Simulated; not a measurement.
# Simulated STM of W(100)-(2x1) missing row

Aim: Tersoff-Hamann images and vacuum spectra of W(100)-(2x1) missing row.

Method: plane-wave DFT, PBE, built-in PAW, in the first sound run; inputs show where later runs differ.

Report form: the programs' logs are mostly left out.

## 1. Starting point

The cell holds 9 atoms: 9 W. Its edges and angles: a = 6.320 Å, b = 3.160 Å, c = 23.320 Å, α = 90.0°, β = 90.0°, γ = 90.0°. Vacuum lies along c.

## 2. Relaxation

The structure is relaxed first, because levels and dipoles at a surface follow the positions of the outer atoms.

input.yaml

```yaml
crystal:
  lattice:
    - [6.32, 0.0, 0.0]
    - [0.0, 3.16, 0.0]
    - [0.0, 0.0, 23.32]
  atoms:
    - { symbol: W, position: [0.0, 0.0, 0.3644939966] }
    - { symbol: W, position: [0.5, 0.0, 0.3644939966] }
    - { symbol: W, position: [0.25, 0.5, 0.4322469983] }
    - { symbol: W, position: [0.75, 0.5, 0.4322469983] }
    - { symbol: W, position: [0.0, 0.0, 0.5] }
    - { symbol: W, position: [0.5, 0.0, 0.5] }
    - { symbol: W, position: [0.25, 0.5, 0.5677530017] }
    - { symbol: W, position: [0.75, 0.5, 0.5677530017] }
    - { symbol: W, position: [0.0, 0.0, 0.6355060034] }
kpoints:
  mp_grid: { grid: [5, 9, 1] }
hamiltonian:
  xc: pbe
scf:
  occupations: { method: fermi_dirac, width: 0.1 }
  convergence: { dr2_threshold: 1.0e-08 }
efield:
  axis: 3
  dipole_correction: true
  ramp_position: 0.97
  ramp_width: 0.06
relax:
  f_tol: 0.015
  max_steps: 90
  constraints: [{ sites: [0, 1, 2, 3] }]
output:
  write_potential: true
  write_density: true
  volumetric_format: npy
```

On the command line:

```console
dft run input.yaml --threads 4 --pin off --max-ram 6144MiB --backend cpu --events-out ev --progress --plain --runs-dir out
```

Elapsed: 2.1 min, on 4 threads of Arm Neoverse N1, shared host; peak memory 1.2 GiB; 8.2 min of CPU time.

Step by step:

```tsv
step	energy less that of the first step (eV)	largest force component (eV/Å)
1	0.0000	2.6490
2	-0.3065	0.8077
3	-0.3398	0.0592
4	-0.3404	0.0347
5	-0.3405	0.0044
```

The run keeps the 4 symmetry operations that it works with, so distortions that break them were not tested.

The atoms that moved most (Å):

```tsv
atom	dx	dy	dz	length
W9	0.000	0.000	-0.182	0.182
W6	0.000	0.000	0.053	0.053
W8	0.019	0.000	0.029	0.035
W7	-0.019	0.000	0.029	0.035
W5	0.000	0.000	0.029	0.029
```

The relaxed structure:

```cif
data_structure
_symmetry_space_group_name_H-M 'P 1'
_symmetry_Int_Tables_number 1
_cell_length_a 6.3200
_cell_length_b 3.1600
_cell_length_c 23.3200
_cell_angle_alpha 90.000
_cell_angle_beta 90.000
_cell_angle_gamma 90.000
_cell_volume 465.73
loop_
_atom_site_label
_atom_site_type_symbol
_atom_site_fract_x
_atom_site_fract_y
_atom_site_fract_z
_atom_site_occupancy
W1 W 0.00000 0.00000 0.36449 1
W2 W 0.50000 0.00000 0.36449 1
W3 W 0.25000 0.50000 0.43225 1
W4 W 0.75000 0.50000 0.43225 1
W5 W 0.00000 0.00000 0.50123 1
W6 W 0.50000 0.00000 0.50227 1
W7 W 0.24700 0.50000 0.56900 1
W8 W 0.75300 0.50000 0.56900 1
W9 W 0.00000 0.00000 0.62771 1
```

Numbers from this step:

```yaml
energy_at_zero_smearing: -93453.1530 eV
work_function_upper_face: 3.785 eV
work_function_lower_face: 4.175 eV
dipole_along_the_normal: 0.04304 e·Å
step_between_the_vacuum_levels: -0.3899 eV
```

The relaxation took 5 steps and lowered the energy by 0.34 eV; the largest force on the free atoms ends at 0.0044 eV/Å.

The work function of the upper face is 3.79 eV.

## 3. Band densities for the images

This step: plane-wave DFT, PBE, built-in PAW; Tersoff-Hamann images.

In the Tersoff-Hamann model the current follows the density of the states between the Fermi level and the bias, at the tip's place. That density is a faint tail, so the mesh is dense, empty bands are added and converged tightly, and narrow windows give the spectrum.

input.yaml

```yaml
crystal:
  lattice:
    - [6.32, 0.0, 0.0]
    - [0.0, 3.16, 0.0]
    - [0.0, 0.0, 23.32]
  atoms:
    - { symbol: W, position: [0.0, 0.0, 0.3644939966] }
    - { symbol: W, position: [0.5, 0.0, 0.3644939966] }
    - { symbol: W, position: [0.25, 0.5, 0.4322469983] }
    - { symbol: W, position: [0.75, 0.5, 0.4322469983] }
    - { symbol: W, position: [0.0, 0.0, 0.5012345522] }
    - { symbol: W, position: [0.5, 0.0, 0.5022702465] }
    - { symbol: W, position: [0.2470016149, 0.5, 0.5689961356] }
    - { symbol: W, position: [0.7529983851, 0.5, 0.5689961356] }
    - { symbol: W, position: [0.0, 0.0, 0.6277141038] }
kpoints:
  mp_grid: { grid: [10, 20, 1] }
hamiltonian:
  xc: pbe
scf:
  occupations: { method: fermi_dirac, width: 0.05 }
  convergence: { dr2_threshold: 1.0e-09 }
  n_extra_bands: 20
efield:
  axis: 3
  dipole_correction: true
  ramp_position: 0.97
  ramp_width: 0.06
output:
  band_densities:
    - { e_range: [-0.2, 0] }
    - { e_range: [-0.7, 0] }
    - { e_range: [-1.5, 0] }
    - { e_range: [0, 0.2] }
    - { e_range: [0, 0.7] }
    - { e_range: [0, 1.5] }
    - { e_range: [-2.0, -1.8] }
    - { e_range: [-1.8, -1.6] }
    - { e_range: [-1.6, -1.4] }
    - { e_range: [-1.4, -1.2] }
    - { e_range: [-1.2, -1.0] }
    - { e_range: [-1.0, -0.8] }
    - { e_range: [-0.8, -0.6] }
    - { e_range: [-0.6, -0.4] }
    - { e_range: [-0.4, -0.2] }
    - { e_range: [0.2, 0.4] }
    - { e_range: [0.4, 0.6] }
    - { e_range: [0.6, 0.8] }
    - { e_range: [0.8, 1.0] }
    - { e_range: [1.0, 1.2] }
    - { e_range: [1.2, 1.4] }
    - { e_range: [1.4, 1.6] }
    - { e_range: [1.6, 1.8] }
    - { e_range: [1.8, 2.0] }
  band_residual_tolerance: 0.0001
  dos: { projected: true, e_range: [-5, 4] }
  write_potential: true
  write_density: true
  volumetric_format: npy
```

Run time: 4 min. Hardware: 4 threads; peak memory 2.8 GiB.

This step gave:

| Quantity | Value |
| --- | --- |
| energy at zero smearing | -93453.1445 eV |
| work function, upper face | 3.756 eV |
| work function, lower face | 4.160 eV |
| dipole along the normal | 0.04461 e·Å |
| decay constant at -0.2 V | 1.037 Å⁻¹ |
| decay constant at -0.7 V | 1.067 Å⁻¹ |
| decay constant at -1.5 V | 1.104 Å⁻¹ |
| decay constant at +0.2 V | 0.9829 Å⁻¹ |
| decay constant at +0.7 V | 0.9646 Å⁻¹ |
| decay constant at +1.5 V | 0.9268 Å⁻¹ |
| step between the vacuum levels | -0.4042 eV |

Tip height over the top atom over a1 and a2. Constant current at the density 3.076e-05 e/Å^3, sample bias +0.2 V.

Ten even steps from '0' (3.62 Å) to '9' (4.22 Å):
```
99987653210000134578899
99987653210000134578899
99987653210000134578899
99987653210000134578899
99987653210000234678899
99987654210000234678999
99987654210001234678999
99987654210001234678999
99987654210001234678999
99987654210001234678999
99987654210001234678999
99987654210001234678999
99987654210001234678999
99987654210001234678999
99987654210001234678999
99987654210001234678999
99987654210001234678999
99987654210000234678999
99987653210000234678899
99987653210000134578899
99987653210000134578899
99987653210000134578899
99987653210000134578899
99987653210000134578899
```
Columns: a1 from 0 to 0.978; rows upwards: a2 from 0 to 0.958.

Tip height over the top atom over a1 and a2. Constant current at the density 1.397e-04 e/Å^3, sample bias +0.7 V.

Values in Å, 12 rows by 16 columns, each cell a mean:
```
4.31 4.28 4.20 4.09 3.92 3.70 3.47 3.25 3.21 3.39 3.61 3.85 4.03 4.16 4.26 4.30
4.30 4.28 4.20 4.08 3.92 3.70 3.47 3.25 3.21 3.39 3.61 3.85 4.03 4.16 4.26 4.30
4.30 4.27 4.20 4.08 3.92 3.70 3.47 3.25 3.22 3.39 3.61 3.85 4.03 4.16 4.25 4.30
4.30 4.27 4.19 4.08 3.91 3.70 3.47 3.26 3.22 3.39 3.61 3.85 4.03 4.16 4.25 4.29
4.30 4.27 4.19 4.08 3.91 3.70 3.47 3.26 3.22 3.39 3.61 3.84 4.03 4.16 4.25 4.29
4.30 4.27 4.19 4.08 3.91 3.70 3.47 3.26 3.23 3.39 3.61 3.84 4.03 4.16 4.25 4.29
4.30 4.27 4.19 4.08 3.91 3.70 3.47 3.26 3.23 3.39 3.61 3.84 4.03 4.16 4.25 4.29
4.30 4.27 4.19 4.08 3.91 3.70 3.47 3.26 3.22 3.39 3.61 3.85 4.03 4.16 4.25 4.29
4.30 4.27 4.20 4.08 3.92 3.70 3.47 3.25 3.22 3.39 3.61 3.85 4.03 4.16 4.25 4.29
4.30 4.28 4.20 4.08 3.92 3.70 3.47 3.25 3.21 3.39 3.61 3.85 4.03 4.16 4.26 4.30
4.30 4.28 4.20 4.09 3.92 3.70 3.47 3.25 3.21 3.39 3.61 3.85 4.03 4.16 4.26 4.30
4.31 4.28 4.20 4.09 3.92 3.70 3.47 3.25 3.21 3.39 3.61 3.85 4.03 4.16 4.26 4.30
```
Columns: a1 from 0 to 0.978; rows upwards: a2 from 0 to 0.958.

Tip height over the top atom over a1 and a2. Constant current at the density 3.015e-05 e/Å^3, sample bias -0.7 V.

Ten even steps from '_' (3.54 Å) to '@' (4.26 Å):
```
%%%%%%####**==--::..________..--==++**##%%%%%%
%%%%%%####**++--::..________..--==++**##%%%%%%
@@%%%%####**++--::..________::--==++**##%%%%%%
@@@@%%%%##**++==::..______..::--==++**##%%%%@@
@@@@%%%%##**++==::..______..::--==**####%%@@@@
@@@@@@%%##**++==--..______..::--==**##%%%%@@@@
@@@@@@%%##**++==--..______..::--++**##%%%%@@@@
@@@@@@%%##**++==--::..____..::--++**##%%@@@@@@
@@@@@@%%%%##++==--::..____..::==++**##%%@@@@@@
@@@@@@%%%%##**==--::..____..::==++**##%%@@@@@@
@@@@@@%%%%##**==--::..__....::==++**##%%@@@@@@
@@@@@@%%%%##**==--::..__....::==++**##%%@@@@@@
@@@@@@%%%%##**==--::..__....::==++**##%%@@@@@@
@@@@@@%%%%##**==--::..____..::==++**##%%@@@@@@
@@@@@@%%%%##++==--::..____..::==++**##%%@@@@@@
@@@@@@%%##**++==--::..____..::--++**##%%@@@@@@
@@@@@@%%##**++==--..______..::--++**##%%%%@@@@
@@@@@@%%##**++==--..______..::--==**##%%%%@@@@
@@@@%%%%##**++==::..______..::--==**####%%@@@@
@@@@%%%%##**++==::..______..::--==++**##%%%%@@
@@%%%%####**++--::..________::--==++**##%%%%%%
%%%%%%####**++--::..________..--==++**##%%%%%%
%%%%%%####**==--::..________..--==++**##%%%%%%
%%%%%%####**==--::..________..--==++**##%%%%%%
```
Columns: a1 from 0 to 0.978; rows upwards: a2 from 0 to 0.958.

Tip height over the top atom over a1 and a2. Constant current at the density 5.110e-05 e/Å^3, sample bias -1.5 V.

Ten even steps from '0' (3.43 Å) to '9' (4.27 Å):
```
99887654210000234677899
99887654210001234678899
99887654210001234678899
99987654310001235678899
99987654310001235678899
99987754310001235678899
99988764320001245678999
99988764321001245678999
99988764321001245678999
99998764321001245678999
99998764321001245678999
99998764321001245678999
99998764321001245678999
99998764321001245678999
99988764321001245678999
99988764321001245678999
99988764320001245678999
99987754310001235678899
99987654310001235678899
99987654310001235678899
99887654210001234678899
99887654210001234678899
99887654210000234677899
99887654210000234677899
```
Columns: a1 from 0 to 0.978; rows upwards: a2 from 0 to 0.958.

Density over a1 and a2. Constant height 4 Å over the top atom, sample bias +0.7 V.

Values in units of 1e-4 e/Å³, 12 rows by 16 columns, each cell a mean:
```
2.6 2.5 2.1 1.7 1.2 0.8 0.6 0.4 0.4 0.5 0.7 1.1 1.5 1.9 2.4 2.6
2.6 2.5 2.1 1.7 1.2 0.8 0.6 0.4 0.4 0.5 0.7 1.1 1.5 1.9 2.4 2.6
2.6 2.4 2.1 1.6 1.2 0.8 0.6 0.4 0.4 0.5 0.7 1.1 1.5 1.9 2.3 2.6
2.6 2.4 2.1 1.6 1.2 0.8 0.6 0.4 0.4 0.5 0.7 1.1 1.5 1.9 2.3 2.5
2.5 2.4 2.1 1.6 1.2 0.8 0.6 0.4 0.4 0.5 0.7 1.1 1.5 1.9 2.3 2.5
2.5 2.4 2.0 1.6 1.2 0.8 0.6 0.4 0.4 0.5 0.7 1.1 1.5 1.9 2.3 2.5
2.5 2.4 2.0 1.6 1.2 0.8 0.6 0.4 0.4 0.5 0.7 1.1 1.5 1.9 2.3 2.5
2.6 2.4 2.1 1.6 1.2 0.8 0.6 0.4 0.4 0.5 0.7 1.1 1.5 1.9 2.3 2.5
2.6 2.4 2.1 1.6 1.2 0.8 0.6 0.4 0.4 0.5 0.7 1.1 1.5 1.9 2.3 2.5
2.6 2.4 2.1 1.7 1.2 0.8 0.6 0.4 0.4 0.5 0.7 1.1 1.5 1.9 2.3 2.6
2.6 2.5 2.1 1.7 1.2 0.8 0.6 0.4 0.4 0.5 0.7 1.1 1.5 1.9 2.4 2.6
2.6 2.5 2.1 1.7 1.2 0.8 0.6 0.4 0.4 0.5 0.7 1.1 1.5 1.9 2.4 2.6
```
Columns: a1 from 0 to 0.978; rows upwards: a2 from 0 to 0.958.

The local density of states 4 A over the top atom by energy, zero at the Fermi level; values in e/(Å³ eV):

```tsv
energy (eV)	mean over the cell	over W (atom 9)
-1.90	7.2e-6	8.3e-6
-1.70	4.7e-6	8.8e-6
-1.50	1.1e-5	2.2e-5
-1.30	2.5e-5	5.2e-5
-1.10	3.1e-5	5.4e-5
-0.90	3.2e-5	5.8e-5
-0.70	2.0e-5	3.2e-5
-0.50	3.8e-5	5.6e-5
-0.30	3.0e-5	4.1e-5
-0.10	7.2e-5	1.1e-4
0.10	1.5e-4	2.3e-4
0.30	1.8e-4	3.6e-4
0.50	2.8e-4	5.4e-4
0.70	6.2e-4	0.00122
0.90	4.8e-4	9.6e-4
1.10	1.2e-4	2.6e-4
1.30	1.6e-4	3.7e-4
1.50	2.1e-4	4.3e-4
1.70	2.1e-4	4.7e-4
1.90	2.1e-4	4.2e-4
```

States from -0.7 to 0 eV. The planar mean of the window's density by height over the top atom:

```tsv
height over the top atom (Å)	planar mean of the window's density (e/Å³)
1.50	0.00483
1.75	0.00305
2.00	0.00189
2.25	0.00115
2.50	6.9e-4
2.75	4.2e-4
3.00	2.5e-4
3.25	1.5e-4
3.50	8.7e-5
3.75	5.1e-5
4.00	3.0e-5
4.25	1.8e-5
4.50	1.0e-5
4.75	6.0e-6
5.00	3.5e-6
5.25	2.0e-6
5.50	1.2e-6
5.75	6.8e-7
6.00	4.0e-7
6.25	2.3e-7
6.50	1.3e-7
6.75	7.8e-8
7.00	4.6e-8
```

Projected DOS per atom over height of the atomic layer and energy from the Fermi level. Layers: W2 W2 W2 W2 W from below.

Ten even steps from '_' (0.32 states/eV) to '@' (2.55 states/eV), each cell a mean:
```
::====--==
..--++----
::--====--
==----==--
##--==----
==..::::==
--....::##
--____..==
##..__::--
@@..__::::
==____::--
--..::::**
--::::--++
==------**
----::--++
==++==++++
--++++**==
__::::::..
..==--::::
----::....
__..::....
__::--::__
```
Columns: height of the atomic layer (Å) from 8.5 to 14.6 (not evenly spaced); rows upwards: energy from the Fermi level (eV) from -4.97 to 3.22.

Band density in the ca plane at fractional y = 0.000, with atoms of W within 0.2 Å of it.

Ten steps, logarithmic in the rise over the least value, from '0' (0.000 Å⁻³) to '9' (0.082 Å⁻³), each cell a mean:
```
00000012345799996433566653124667543211000000
00000012346899986433455542124666533210000000
00000011345788765323344332235554332110000000
00000011345676543223333332345543221100000000
00000011245676543223343444444433211100000000
00000001245788765433454555544332111000000000
00000001246899997533575665443221110000000000
00000001235899997433576764322211110000000000
00000001235799986433466663221111110000000000
00000001245899997533676675432221110000000000
00000001246798886433464565543322111000000000
00000011245677654333344455544432211000000000
00000011245676542223333333344443221100000000
00000011345677654323343322245554322110000000
00000012345788886433444432134565432210000000
00000012345899997433566653124667643211000000
00000012345799986434555663125666543211000000
```
Columns run along c (16.0 Å, from fractional 0.16 to 0.84 of the cell), rows up along a (6.3 Å). Atoms in or near the plane, at fractional coordinates: W at (0.36, 0.00), W at (0.36, 0.50), W at (0.50, 0.00), W at (0.50, 0.50), W at (0.63, 0.00).

Band density in the ca plane at fractional y = 0.000, with atoms of W within 0.2 Å of it.

Ten steps, logarithmic in the rise over the least value, from '0' (0.00 Å⁻³) to '9' (0.23 Å⁻³), each cell a mean:
```
00000012346899997534566664235677643210000000
00000012346899987433565553235666642210000000
00000012346788765433344433235554432110000000
00000012345676643323333333344443221100000000
00000012345676543323333344444432211000000000
00000012346788775433344455544322111000000000
00000012346899997533465565543221110000000000
00000012356899997533576665432211100000000000
00000012356899997533566665432211100000000000
00000012356899997533566665443221110000000000
00000012346788886433454555543322110000000000
00000012345777654333333444444332211000000000
00000012345676543223333333344433221100000000
00000012345677654323343332235544322100000000
00000012346788886433454543235665532110000000
00000012346899997533566654235677643210000000
00000012346899997434566664235667543210000000
```
Columns run along c (16.0 Å, from fractional 0.16 to 0.84 of the cell), rows up along a (6.3 Å). Atoms in or near the plane, at fractional coordinates: W at (0.36, 0.00), W at (0.36, 0.50), W at (0.50, 0.00), W at (0.50, 0.50), W at (0.63, 0.00).

Band density in the ca plane at fractional y = 0.000, with atoms of W within 0.2 Å of it.

Values in Å⁻³, 9 rows by 16 columns, each cell a mean:
```
0.00 0.00 0.00 0.04 0.24 0.25 0.05 0.10 0.13 0.04 0.11 0.17 0.03 0.00 0.00 0.00
0.00 0.00 0.00 0.03 0.11 0.08 0.03 0.05 0.05 0.03 0.07 0.06 0.01 0.00 0.00 0.00
0.00 0.00 0.00 0.03 0.09 0.06 0.02 0.03 0.04 0.05 0.05 0.02 0.01 0.00 0.00 0.00
0.00 0.00 0.00 0.04 0.22 0.22 0.05 0.08 0.10 0.07 0.03 0.01 0.00 0.00 0.00 0.00
0.00 0.00 0.00 0.05 0.24 0.25 0.06 0.10 0.13 0.07 0.03 0.01 0.00 0.00 0.00 0.00
0.00 0.00 0.00 0.04 0.18 0.17 0.04 0.06 0.07 0.07 0.03 0.01 0.00 0.00 0.00 0.00
0.00 0.00 0.00 0.03 0.08 0.05 0.02 0.03 0.03 0.04 0.05 0.03 0.01 0.00 0.00 0.00
0.00 0.00 0.00 0.03 0.15 0.13 0.04 0.06 0.07 0.03 0.09 0.09 0.02 0.00 0.00 0.00
0.00 0.00 0.00 0.04 0.24 0.25 0.05 0.09 0.13 0.04 0.11 0.17 0.04 0.00 0.00 0.00
```
Columns run along c (16.0 Å, from fractional 0.16 to 0.84 of the cell), rows up along a (6.3 Å). Atoms in or near the plane, at fractional coordinates: W at (0.36, 0.00), W at (0.36, 0.50), W at (0.50, 0.00), W at (0.50, 0.50), W at (0.63, 0.00).

By hand: a state at energy E under a flat barrier decays with κ = 0.512 √(barrier in eV) Å⁻¹. For the window at +0.2 V the mean barrier is 3.76 − (+0.10) = 3.66 eV, so κ = 0.98 Å⁻¹ for states at the zone centre; the fit gives 0.98 Å⁻¹. The two agree.

Over the biases and setpoints the corrugation runs from 0.61 to 1.3 Å.

(Part 1 of 2 ends here.)

[Logs are printed without paths, hosts, clocks, repeated set-up lines and the standing remarks that a program may print on its own settings, such as how far it seeks lower states.]

[Hosts, paths, dates, database ids (printed as entryN), source tags and the programs' standing remarks are cut or masked in the printed files.]
